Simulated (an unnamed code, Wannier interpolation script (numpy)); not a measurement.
# 1 ML V on Pt(111), fcc site, 2 substrate layers: intrinsic Hall effects

Aim: the intrinsic anomalous Hall and Nernst conductivities of 1 ML V on Pt(111), fcc site, 2 substrate layers, and how far they are converged.

Main program and level: unnamed code; PBE, plane waves, spinors with spin–orbit coupling; Wannier interpolation.

Report form: the programs' logs are mostly left out.

### Step 1. Starting point

The cell holds 3 atoms: 2 Pt and 1 V. Cell: a = 2.773 Å, b = 2.773 Å, c = 18.471 Å, α = 90.0°, β = 90.0°, γ = 120.0°. pseudomorphic film on a typed substrate lattice, hard-sphere layer spacings, unrelaxed, 14 A of vacuum. Vacuum lies along c.

Structure file:

```cif
data_structure
_symmetry_space_group_name_H-M 'P 1'
_symmetry_Int_Tables_number 1
_cell_length_a 2.7731
_cell_length_b 2.7731
_cell_length_c 18.4712
_cell_angle_alpha 90.000
_cell_angle_beta 90.000
_cell_angle_gamma 120.000
_cell_volume 123.02
loop_
_atom_site_label
_atom_site_type_symbol
_atom_site_fract_x
_atom_site_fract_y
_atom_site_fract_z
_atom_site_occupancy
Pt1 Pt 0.00000 0.00000 0.37897 1
Pt2 Pt 0.66667 0.33333 0.50155 1
V3 V 0.33333 0.66667 0.62103 1
```

 

### Step 2. Self-consistent run

Without spin–orbit coupling the anomalous Hall conductivity of a collinear magnet vanishes, so the run uses two-component states. It also sets the energy scale for the windows of the Wannier step. With the coupling on, the direction of the moments lowers the symmetry and decides which components may be finite. A path through the zone is solved too, as a test for the model.

Starting order: parallel moments, majority spin along (0.00, 0.00, 1.00).

Input file input.yaml:

```yaml
crystal:
  lattice:
    - [2.773131, 0.0, 0.0]
    - [-1.386566, 2.401602, 0.0]
    - [0.0, 0.0, 18.471228]
  atoms:
    - { symbol: Pt, position: [0.0, 0.0, 0.378968], spin: 0.6, spin_axis: [0.0, 0.0, 1.0] }
    - { symbol: Pt, position: [0.666667, 0.333333, 0.50155], spin: 0.6, spin_axis: [0.0, 0.0, 1.0] }
    - { symbol: V, position: [0.333333, 0.666667, 0.621032], spin: 1.5, spin_axis: [0.0, 0.0, 1.0] }
kpoints:
  mp_grid: { grid: [7, 7, 1] }
  band_path:
    path:
      - [0.0, 0.0, 0.0]
      - [0.4999999692, -7.91e-08, 0.0]
      - [0.3333333128, 0.3333332748, 0.0]
      - [0.0, 0.0, 0.0]
    npoints: 15
scf:
  occupations: { method: fermi_dirac, width: 0.05 }
  n_extra_bands: 31
  max_iter: 120
  lower_state_search: "off"
hamiltonian:
  xc: pbe
  pseudopotentials: { kind: nc_fr }
magnetization:
  noncollinear: true
  spin_orbit: true
basis:
  ecutwfc: 800.0
output:
  write_bands: true
  eigenvalues: true
checkpoint:
  write: ck
```

On the command line:

```bash
$ dft run input.yaml --threads 4 --pin off --max-ram 10240MiB --backend cpu --events-out ev --progress --plain --runs-dir out
```

Run time: 2 min. Hardware: 4 threads of Arm Neoverse V1, shared host; peak memory 1.9 GiB; 7.6 min of CPU time.

Read from the output:

| Item | Value |
| --- | --- |
| Fermi energy | 4.418 eV |
| magnetization | 0.3372 μB |

Spin moment about the atom, smooth weight 0.5 Å wide by atom:

| atom | x (μB) | y (μB) | z (μB) | size |
| --- | --- | --- | --- | --- |
| Pt1 | 0.000 | 0.000 | -0.007 | 0.007 |
| Pt2 | 0.000 | 0.000 | -0.015 | 0.015 |
| V3 | 0.000 | 0.000 | 0.239 | 0.239 |

The largest moment ends at 0.24 μB, far under the largest typed one.

The cutoff lies under the one recommended for these potentials, to save time; total energies need not be converged at it.

### Step 3. Overlaps and projections

Hall sums need up to millions of k-points, far too many to solve directly. Wannier functions carry the Hamiltonian from a coarse mesh to any point. States in the frozen window are kept exactly on the mesh, and the wide outer window gives the s and p orbitals states to project on.

Trial orbitals: Pt 6s, Pt 6p, Pt 5d, V 4s, V 4p and V 3d (54 spinor functions). The windows are counted from the Fermi energy of the run before: outer to 38.0 eV above it, frozen to 2.0 eV.

input.yaml, the sections that differ from step 2:

```yaml
kpoints:
  mp_grid: { grid: [7, 7, 1] }
checkpoint:
  read: ck
  post_process_only: true
output:
  wannier:
    kmesh: [5, 5, 1]
    projections:
      - { species: Pt, l: s, shell: 6 }
      - { species: Pt, l: p, shell: 6 }
      - { species: Pt, l: d, shell: 5 }
      - { species: V, l: s, shell: 4 }
      - { species: V, l: p, shell: 4 }
      - { species: V, l: d, shell: 3 }
    seedname: w
    disentanglement: { window: [-4.88, 42.42], frozen_window: [-4.88, 6.42] }
# crystal, scf, hamiltonian, magnetization, basis: as in step 2
```

Elapsed: 7.5 min, on 4 threads; peak memory 4.7 GiB.

The run wrote the overlaps, projections and energies for the next step.

### Step 4. Sums over the zone

Now the model is summed over the zone. Several meshes show the convergence; the finer ones use the symmetry of the state to skip equivalent points.

A script picks the subspace from the projections, lowers the spread by a short descent, and takes spin and orbital operators from the orthonormalised projections. Pairs of states closer than 0.02 eV are damped in the spin and orbital sums (the key broadening serves the optics alone). Meshes are rounded to multiples of the Wannier mesh, and the results are averaged over the point group, which imposes its zeros and equalities. The tops of the windows are set anew from the energies on the Wannier mesh. The cell holds 18.5 Å along the normal, vacuum included. Logs give S/cm of that cell; tables and results give the sheet's conductance, and components with a current or field along the normal have no meaning. The axis is that of the majority spin, which the programs print as a positive magnetization.

Input file berry.in:

```
seed = w
model = projections
fermi_energy = 4.41780
temperature = 200
threads = 4
electrons = 25
moments = 0.000 0.000 -0.007  0.000 -0.000 -0.015  0.000 0.000 0.239
meshes = 50 50 1  110 110 1  165 165 1
reduce_mesh = true
outer_window = -4.88 42.31
frozen_window = -4.88 6.42
subspace_iterations = 15
spread_steps = 150
start = atomic
broadening = 0.1
plane = -0.5 -0.5 -0.0  1 0 0  0 1 0
plane_points = 61
node_window = 0.2
node_mesh = 10
tight_binding_limit = true
bands_file = bands.tsv
path = 0 0 0  0.49999997 -7.91e-08 0  0.33333331 0.33333327 0  0 0 0
check_window = 1.5
```

On the command line:

```bash
$ python berry.py berry.in
```

Wall time 61 s (4 threads); peak memory 0.69 GiB.

The model's spin moment lies too far from the self-consistent one (limit: 5 % plus 0.06 μB), so its sums are not taken as properties.

Numbers from this step:

```
least singular value of the projections            : 0.06252
miss along the path near the Fermi energy, r.m.s.  : 0.01159 eV
miss along the path near the Fermi energy, largest : 0.06970 eV
```

### Step 5. A changed input

This run tests a mistake that is easy to make.

Input file berry.in:

```
seed = w
model = projections
fermi_energy = 4.41780
temperature = 200
threads = 4
moments = 0.000 0.000 -0.007  0.000 -0.000 -0.015  0.000 0.000 0.239
meshes = 50 50 1  110 110 1
reduce_mesh = true
outer_window = -4.88 42.31
subspace_iterations = 15
spread_steps = 150
start = atomic
broadening = 0.1
use_projections = 5 6 9
frozen_window = 4.32 4.52
bands_file = bands.tsv
path = 0 0 0  0.49999997 -7.91e-08 0  0.33333331 0.33333327 0  0 0 0
check_window = 1.5
```

On the command line:

```bash
$ python berry.py berry.in
```

Wall time 14 s (4 threads); peak memory 0.69 GiB; 21 s of CPU time.

The run finished. A setting was moved off its sound value on purpose, so it serves as a test and not as the result.

The fault put into the input: d and f orbitals alone for bands with s and p character (use_projections = "5 6 9" and frozen_window = "4.32 4.52").

Side by side:

| quantity | this run | first run | difference |
| --- | --- | --- | --- |
| miss along the path near the Fermi energy, r.m.s. (eV) | 0.14295 | 0.011594 | 0.131 |
| miss along the path near the Fermi energy, largest (eV) | 0.42279 | 0.069700 | 0.353 |
| total spread (Å²) | 19.924 | 56.580 | -36.7 |
| Hall conductivity along the spin axis (e²/h) | 0.892 | -0.176 | 1.07 |
| spin Hall conductivity ((hbar/e) e²/h) | 2.921 | 1.979 | 0.942 |

The Hall conductivity along the spin axis changes sign: 0.892 e²/h against -0.176 e²/h.

States near the Fermi energy mix d with s and p character, which a model of d functions alone can't follow. The s and p orbitals have to be projected too.

### Step 6. A changed input

input.yaml, as its differences from that of step 3:

```diff
@@ -38,2 +38,12 @@
     seedname: w
-    disentanglement: { window: [-4.88, 42.42], frozen_window: [-4.88, 6.42] }
+    disentanglement:
+      window: [-4.88, 42.42]
+      frozen_window: [-4.88, 41.42]
+      conv_tol: 1.0e-07
+      mix: 1.0
+    minimise: true
+    stability_check: false
+    conv_tol: 1.0e-05
+    max_iter: 1500
+    write_tb: true
+    ahc: { kmesh: [20, 20, 1], sigma_tolerance_s_per_cm: 50.0 }
```

On the command line:

```bash
$ dft run input.yaml --threads 4 --pin off --max-ram 10240MiB --backend cpu --events-out ev --progress --plain --runs-dir out
```

Run time: 6.8 min. Hardware: 4 threads; peak memory 4.7 GiB.

The run was cut off at its time limit.

The fault put into the input: frozen window far too high.

Every frozen state needs a function of its own; a window this high holds far more states than there are functions. It has to end a few eV above the Fermi energy.

### Step 7. Results

| Property | Result |
| --- | --- |
| Hall conductivities | none obtained |

**Reading.** No Hall value is taken from this chain: the model's moment is off, as told above.

[Logs and program files are shortened in this print: banners, set-up blocks, solver, clock and traceback lines can be left out without a mark of their own.]

[Logs are printed without paths, hosts, clocks, repeated set-up lines and the standing remarks that a program may print on its own settings, such as how far it seeks lower states.]

[Hosts, paths, dates, database ids (printed as entryN), source tags and the programs' standing remarks are cut or masked in the printed files.]

[Where a cell is said to come from a database of computed structures, the database is the Materials Project.]

[Lattice constants of own cells that a recipe calls measured were typed without a cited source.]
